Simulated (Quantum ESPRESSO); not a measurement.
# The valence band of MoS2 as photoemission sees it, part 2 of 15

What would valence photoemission of MoS2 look like, and what sets its shape?

Quantum ESPRESSO 7.5; DFT, LDA, plane waves, ultrasoft GBRV pseudopotentials, scalar-relativistic (the session's first sound run).

So far. Step 2 (The base run: self-consistent run): At this level the gap is 0.88 eV on the k-mesh of the self-consistent run, which can miss the band edges.

### 3. The base run: levels for the DOS

The levels for the density of states are solved on the fixed potential, without another SCF cycle.

nscf.in reads:

```
&control
  calculation = 'nscf'
  prefix = 'pes'
  outdir = './tmp'
  pseudo_dir = './pp'
  verbosity = 'high'
/
&system
  ibrav = 0
  nat = 3
  ntyp = 2
  ecutwfc = 40.0
  ecutrho = 200.0
  occupations = 'smearing'
  nbnd = 23
  smearing = 'fd'
  degauss = 0.00147
/
&electrons
  conv_thr = 1.8e-08
  mixing_beta = 0.5
  electron_maxstep = 120
  diago_full_acc = .true.
/
ATOMIC_SPECIES
Mo 95.9500 mo_lda_v1.uspp.F.UPF
S 32.0600 s_lda_v1.4.uspp.F.UPF
CELL_PARAMETERS angstrom
 1.580000000 0.912213425 6.150000000
 -1.580000000 0.912213425 6.150000000
 0.000000000 -1.824426851 6.150000000
ATOMIC_POSITIONS crystal
Mo 0.000000000 0.000000000 0.000000000
S 0.417000000 0.417000000 0.417000000
S 0.250000000 0.250000000 0.250000000
K_POINTS automatic
14 14 14 0 0 0
```

On the command line:

```
> OMP_NUM_THREADS=1 mpirun -n 4 pw.x -nk 4 -in nscf.in > nscf.out
```

Log:

```text
[banner, memory and clock lines left out]
Program PWSCF v.7.5 starts

          URL

     Atomic positions and unit cell read from directory:
     ./tmp/pes.save/

     Message from routine setup:
     using ibrav=0 with symmetry is DISCOURAGED, use correct ibrav instead

     G-vector sticks info

     bravais-lattice index     =            0
     lattice parameter (alat)  =      12.1224  a.u.
     unit-cell volume          =     358.9025 (a.u.)^3
     number of atoms/cell      =            3
     number of atomic types    =            2
     number of electrons       =        26.00
     number of Kohn-Sham states=           23
     kinetic-energy cutoff     =      40.0000  Ry
     charge density cutoff     =     200.0000  Ry
     Exchange-correlation=  SLA  PZ   NOGX NOGC
                           (   1   1   0   0   0   0   0)

     celldm(1)=  12.122418  celldm(2)=   0.000000  celldm(3)=   0.000000
     celldm(4)=   0.000000  celldm(5)=   0.000000  celldm(6)=   0.000000

     crystal axes: (cart. coord. in units of alat)
               a(1) = (   0.246301   0.142202   0.958704 )
               a(2) = (  -0.246301   0.142202   0.958704 )
               a(3) = (   0.000000  -0.284404   0.958704 )

     reciprocal axes: (cart. coord. in units 2 pi/alat)
               b(1) = (  2.030034  1.172041  0.347691 )
               b(2) = ( -2.030034  1.172041  0.347691 )
               b(3) = (  0.000000 -2.344081  0.347691 )

     PseudoPot. # 1 for Mo read from file:
     ./pp/mo_lda_v1.uspp.F.UPF
     Pseudo is Ultrasoft + core correction, Zval = 14.0
     Generated by new atomic code, or converted to UPF format
     Using radial grid of  889 points,  6 beta functions with:
                l(1) =   0
                l(2) =   0
                l(3) =   1
                l(4) =   1
                l(5) =   2
                l(6) =   2
     Q(r) pseudized with  6 coefficients,  rinner =    1.000   1.000   1.000
                                                       1.000   1.000

     PseudoPot. # 2 for S  read from file:
     ./pp/s_lda_v1.4.uspp.F.UPF
     Pseudo is Ultrasoft + core correction, Zval =  6.0
     Generated by new atomic code, or converted to UPF format
     Using radial grid of  907 points,  6 beta functions with:
                l(1) =   0
                l(2) =   0
                l(3) =   1
                l(4) =   1
                l(5) =   2
                l(6) =   2
     Q(r) pseudized with  8 coefficients,  rinner =    1.300   1.300   1.300
                                                       1.300   1.300

     atomic species   valence    mass     pseudopotential
     Mo               14.00    95.95000     Mo( 1.00)
     S                 6.00    32.06000     S ( 1.00)

      6 Sym. Ops. (no inversion) found

                                    s                        frac. trans.

      isym =  1     identity

 cryst.   s( 1) = (     1          0          0      )
                  (     0          1          0      )
                  (     0          0          1      )

 cart.    s( 1) = (  1.0000000 -0.0000000 -0.0000000 )
                  ( -0.0000000  1.0000000 -0.0000000 )
                  ( -0.0000000  0.0000000  1.0000000 )

      isym =  2     120 deg rotation - cryst. axis [0,0,1]

 cryst.   s( 2) = (     0          1          0      )
                  (     0          0          1      )
                  (     1          0          0      )

 cart.    s( 2) = ( -0.5000000 -0.8660254 -0.0000000 )
                  (  0.8660254 -0.5000000 -0.0000000 )
                  ( -0.0000000 -0.0000000  1.0000000 )

      isym =  3     120 deg rotation - cryst. axis [0,0,-1]

 cryst.   s( 3) = (     0          0          1      )
                  (     1          0          0      )
                  (     0          1          0      )

 cart.    s( 3) = ( -0.5000000  0.8660254  0.0000000 )
                  ( -0.8660254 -0.5000000 -0.0000000 )
                  ( -0.0000000 -0.0000000  1.0000000 )

      isym =  4     inv. 180 deg rotation - cart. axis [1,0,0]

 cryst.   s( 4) = (     0          1          0      )
                  (     1          0          0      )
                  (     0          0          1      )

 cart.    s( 4) = ( -1.0000000 -0.0000000 -0.0000000 )
                  ( -0.0000000  1.0000000 -0.0000000 )
                  ( -0.0000000  0.0000000  1.0000000 )

      isym =  5     inv. 180 deg rotation - cryst. axis [0,1,0]

 cryst.   s( 5) = (     1          0          0      )
                  (     0          0          1      )
                  (     0          1          0      )

 cart.    s( 5) = (  0.5000000  0.8660254  0.0000000 )
                  (  0.8660254 -0.5000000 -0.0000000 )
                  ( -0.0000000 -0.0000000  1.0000000 )

      isym =  6     inv. 180 deg rotation - cryst. axis [1,1,0]

 cryst.   s( 6) = (     0          0          1      )
                  (     0          1          0      )
                  (     1          0          0      )

 cart.    s( 6) = (  0.5000000 -0.8660254 -0.0000000 )
                  ( -0.8660254 -0.5000000 -0.0000000 )
                  ( -0.0000000 -0.0000000  1.0000000 )

   Cartesian axes

     site n.     atom                  positions (alat units)
         1        Mo     tau(   1) = (   0.0000000   0.0000000   0.0000000  )
         2        S      tau(   2) = (  -0.0000000  -0.0000000   1.1993393  )
         3        S      tau(   3) = (   0.0000000  -0.0000000   0.7190283  )

   Crystallographic axes

     site n.     atom                  positions (cryst. coord.)
         1        Mo     tau(   1) = (  0.0000000  0.0000000  0.0000000  )
         2        S      tau(   2) = (  0.4170000  0.4170000  0.4170000  )
         3        S      tau(   3) = (  0.2500000  0.2500000  0.2500000  )

     number of k points=   288  Fermi-Dirac smearing, width (Ry)=  0.0015
                       cart. coord. in units 2pi/alat
        k(    1) = (   0.0000000   0.0000000   0.0000000), wk =   0.0007289
        k(    2) = (   0.0000000  -0.1674344   0.0248351), wk =   0.0043732
        k(    3) = (   0.0000000  -0.3348687   0.0496702), wk =   0.0043732
        k(    4) = (   0.0000000  -0.5023031   0.0745053), wk =   0.0043732
        k(    5) = (   0.0000000  -0.6697375   0.0993404), wk =   0.0043732
        k(    6) = (   0.0000000  -0.8371719   0.1241755), wk =   0.0043732
        k(    7) = (   0.0000000  -1.0046062   0.1490106), wk =   0.0043732
        k(    8) = (   0.0000000   1.1720406  -0.1738457), wk =   0.0021866
        k(    9) = (  -0.1450024  -0.0837172   0.0496702), wk =   0.0043732
        k(   10) = (  -0.1450024  -0.2511516   0.0745053), wk =   0.0087464
[...]
k =-0.2900-0.5023 0.1490 (  1530 PWs)   bands (ev):

[...]
k =-0.2900-0.6697 0.1738 (  1530 PWs)   bands (ev):

[...]
k =-0.2900-0.8372 0.1987 (  1531 PWs)   bands (ev):

[...]
k =-0.2900 1.3395-0.1242 (  1537 PWs)   bands (ev):

[...]
k =-0.2900 1.1720-0.0993 (  1541 PWs)   bands (ev):

[...]
k =-0.2900 1.0046-0.0745 (  1539 PWs)   bands (ev):

[...]
k =-0.2900 0.8372-0.0497 (  1531 PWs)   bands (ev):

[...]
k =-0.2900 0.6697-0.0248 (  1539 PWs)   bands (ev):

[...]
k =-0.2900 0.5023 0.0000 (  1528 PWs)   bands (ev):

[...]
k =-0.4350-0.2512 0.1490 (  1530 PWs)   bands (ev):

[...]
k =-0.4350-0.4186 0.1738 (  1528 PWs)   bands (ev):

[...]
k =-0.4350-0.5860 0.1987 (  1530 PWs)   bands (ev):

[...]
k =-0.4350-0.7535 0.2235 (  1531 PWs)   bands (ev):

[...]
k =-0.4350 1.4232-0.0993 (  1538 PWs)   bands (ev):

[...]
k =-0.4350 1.2558-0.0745 (  1544 PWs)   bands (ev):

[...]
k =-0.4350 1.0883-0.0497 (  1545 PWs)   bands (ev):

[...]
k =-0.4350 0.9209-0.0248 (  1535 PWs)   bands (ev):

[...]
k =-0.4350 0.7535 0.0000 (  1538 PWs)   bands (ev):

[...]
k =-0.5800-0.3349 0.1987 (  1528 PWs)   bands (ev):

[...]
k =-0.5800 1.5069-0.0745 (  1544 PWs)   bands (ev):

[...]
k =-0.5800 1.0046 0.0000 (  1546 PWs)   bands (ev):

[...]
k =-0.7250 1.2558 0.0000 (  1546 PWs)   bands (ev):

[...]
k =-0.8700 1.6743-0.0248 (  1537 PWs)   bands (ev):

[...]
k =-0.8700 1.5069 0.0000 (  1540 PWs)   bands (ev):

[...]
k = 1.0150 0.5860-0.3477 (  1538 PWs)   bands (ev):

[...]
k =-0.0000 0.0000 0.0745 (  1499 PWs)   bands (ev):

[...]
k =-0.0000 1.3395-0.1242 (  1528 PWs)   bands (ev):

[...]
k =-0.0000 1.1720-0.0993 (  1512 PWs)   bands (ev):

[...]
k =-0.0000 1.0046-0.0745 (  1530 PWs)   bands (ev):

[...]
k =-0.0000 0.8372-0.0497 (  1521 PWs)   bands (ev):

[...]
k =-0.0000 0.6697-0.0248 (  1531 PWs)   bands (ev):

[...]
k =-0.0000 0.5023 0.0000 (  1529 PWs)   bands (ev):

[...]
k =-0.0000 0.3349 0.0248 (  1521 PWs)   bands (ev):

[...]
k =-0.1450-0.0837 0.1242 (  1503 PWs)   bands (ev):

[...]
k =-0.1450-0.2512 0.1490 (  1514 PWs)   bands (ev):

[...]
k =-0.1450-0.4186 0.1738 (  1527 PWs)   bands (ev):

[...]
k =-0.1450-0.5860 0.1987 (  1534 PWs)   bands (ev):

[...]
k =-0.1450-0.7535 0.2235 (  1527 PWs)   bands (ev):

[...]
k =-0.1450 1.4232-0.0993 (  1532 PWs)   bands (ev):

[...]
k =-0.1450 1.2558-0.0745 
[... cut ...]
15  -1.8453   4.8587   5.1158
[...]
k =-0.4350 1.2558 0.0000 (  1547 PWs)   bands (ev):

[...]
k =-0.4350 1.0883 0.0248 (  1548 PWs)   bands (ev):

[...]
k =-0.4350 0.9209 0.0497 (  1536 PWs)   bands (ev):

[...]
k =-0.4350 0.7535 0.0745 (  1536 PWs)   bands (ev):

[...]
k =-0.4350 0.5860 0.0993 (  1537 PWs)   bands (ev):

[...]
k =-0.5800-0.3349 0.2732 (  1525 PWs)   bands (ev):

[...]
k =-0.5800-0.5023 0.2980 (  1538 PWs)   bands (ev):

[...]
k =-0.5800 1.6743-0.0248 (  1541 PWs)   bands (ev):

[...]
k =-0.5800 1.5069 0.0000 (  1544 PWs)   bands (ev):

[...]
k =-0.5800 1.3395 0.0248 (  1552 PWs)   bands (ev):

[...]
k =-0.5800 0.6697 0.1242 (  1530 PWs)   bands (ev):

[...]
k =-0.7250-0.4186 0.3229 (  1529 PWs)   bands (ev):

[...]
k =-0.7250 1.7581 0.0000 (  1543 PWs)   bands (ev):

[...]
k =-0.7250 1.5906 0.0248 (  1543 PWs)   bands (ev):

[...]
k =-0.7250 1.4232 0.0497 (  1542 PWs)   bands (ev):

[...]
k =-0.7250 1.2558 0.0745 (  1548 PWs)   bands (ev):

[...]
k =-0.7250 1.0883 0.0993 (  1553 PWs)   bands (ev):

[...]
k =-0.7250 0.9209 0.1242 (  1546 PWs)   bands (ev):

[...]
k =-0.7250 0.7535 0.1490 (  1541 PWs)   bands (ev):

[...]
k = 1.1600 0.6697-0.3229 (  1537 PWs)   bands (ev):

[...]
k = 1.1600 0.5023-0.2980 (  1547 PWs)   bands (ev):

[...]
k = 1.1600 0.3349-0.2732 (  1540 PWs)   bands (ev):

[...]
k = 1.1600 0.1674-0.2484 (  1539 PWs)   bands (ev):

[...]
k = 1.1600 0.0000-0.2235 (  1545 PWs)   bands (ev):

[...]
k = 1.1600-0.1674-0.1987 (  1543 PWs)   bands (ev):

[...]
k = 1.1600-0.3349-0.1738 (  1542 PWs)   bands (ev):

[...]
k = 1.0150 0.5860-0.2732 (  1536 PWs)   bands (ev):

[...]
occupation numbers
[...]
k = 1.0150 0.4186-0.2484 (  1540 PWs)   bands (ev):

[...]
occupation numbers
[...]
k = 1.0150 0.2512-0.2235 (  1544 PWs)   bands (ev):

[...]
occupation numbers
[...]
k = 1.0150 0.0837-0.1987 (  1537 PWs)   bands (ev):

[...]
occupation numbers
[...]
k = 1.0150-0.0837-0.1738 (  1539 PWs)   bands (ev):

[...]
occupation numbers
[...]
0.0000   0.0000   0.0000   0.0000   0.0000   0.0000   0.0000

          k = 0.8700 0.5023-0.2235 (  1538 PWs)   bands (ev):

[...]
14.7449  17.0430  17.8655  18.9131  20.1235  21.1092  21.3164

     occupation numbers
[...]
0.0000   0.0000   0.0000   0.0000   0.0000   0.0000   0.0000

          k = 0.8700 0.3349-0.1987 (  1539 PWs)   bands (ev):

[...]
14.5464  17.4854  18.2636  19.0339  20.3844  20.7806  21.8454

     occupation numbers
     1.0000   1.0000   1.0000   1.0000   1.0000   1.0000   1.0000   1.0000
     1.0000   1.0000   1.0000   1.0000   1.0000   0.0000   0.0000   0.0000
     0.0000   0.0000   0.0000   0.0000   0.0000   0.0000   0.0000

          k = 0.8700 0.1674-0.1738 (  1546 PWs)   bands (ev):

   -50.4674 -24.8177 -24.6557 -24.6059  -2.4229  -1.9161   4.6936   5.5579
     6.3056   7.0206   7.9581   8.7028   9.4526  12.1608  12.7898  13.6529
    14.6648  18.1139  18.8903  19.2376  20.5141  20.9409  21.9887

     occupation numbers
     1.0000   1.0000   1.0000   1.0000   1.0000   1.0000   1.0000   1.0000
     1.0000   1.0000   1.0000   1.0000   1.0000   0.0000   0.0000   0.0000
     0.0000   0.0000   0.0000   0.0000   0.0000   0.0000   0.0000

          k = 0.8700 0.0000-0.1490 (  1531 PWs)   bands (ev):

   -50.4679 -24.7997 -24.6567 -24.6188  -2.4655  -1.9034   4.7772   5.5913
     6.3187   7.0251   7.7090   8.9079   9.4383  12.0367  12.8232  13.3857
    14.8334  18.3045  18.8659  19.6240  20.7299  21.3898  22.0777

     occupation
```

Run time: 2.1 min. Hardware: 4 MPI ranks of Arm Neoverse V2, shared host; 8.3 min of CPU time.

This step gave:

* Fermi energy: 11.45 eV

(Continued in part 3 of 15.)

[Logs are printed without paths, hosts, clocks, repeated set-up lines and the standing remarks that a program may print on its own settings, such as how far it seeks lower states.]

[Hosts, paths, dates, database ids (printed as entryN), source tags and the programs' standing remarks are cut or masked in the printed files.]

[Maps of the electrostatic potential energy from the unnamed code leave out the sawtooth potential of an applied field or a dipole correction, so their vacuum need not be flat; work functions include it.]

[Peak lists hold at most the 14 tallest peaks of each spectrum; further lines can be left out.]
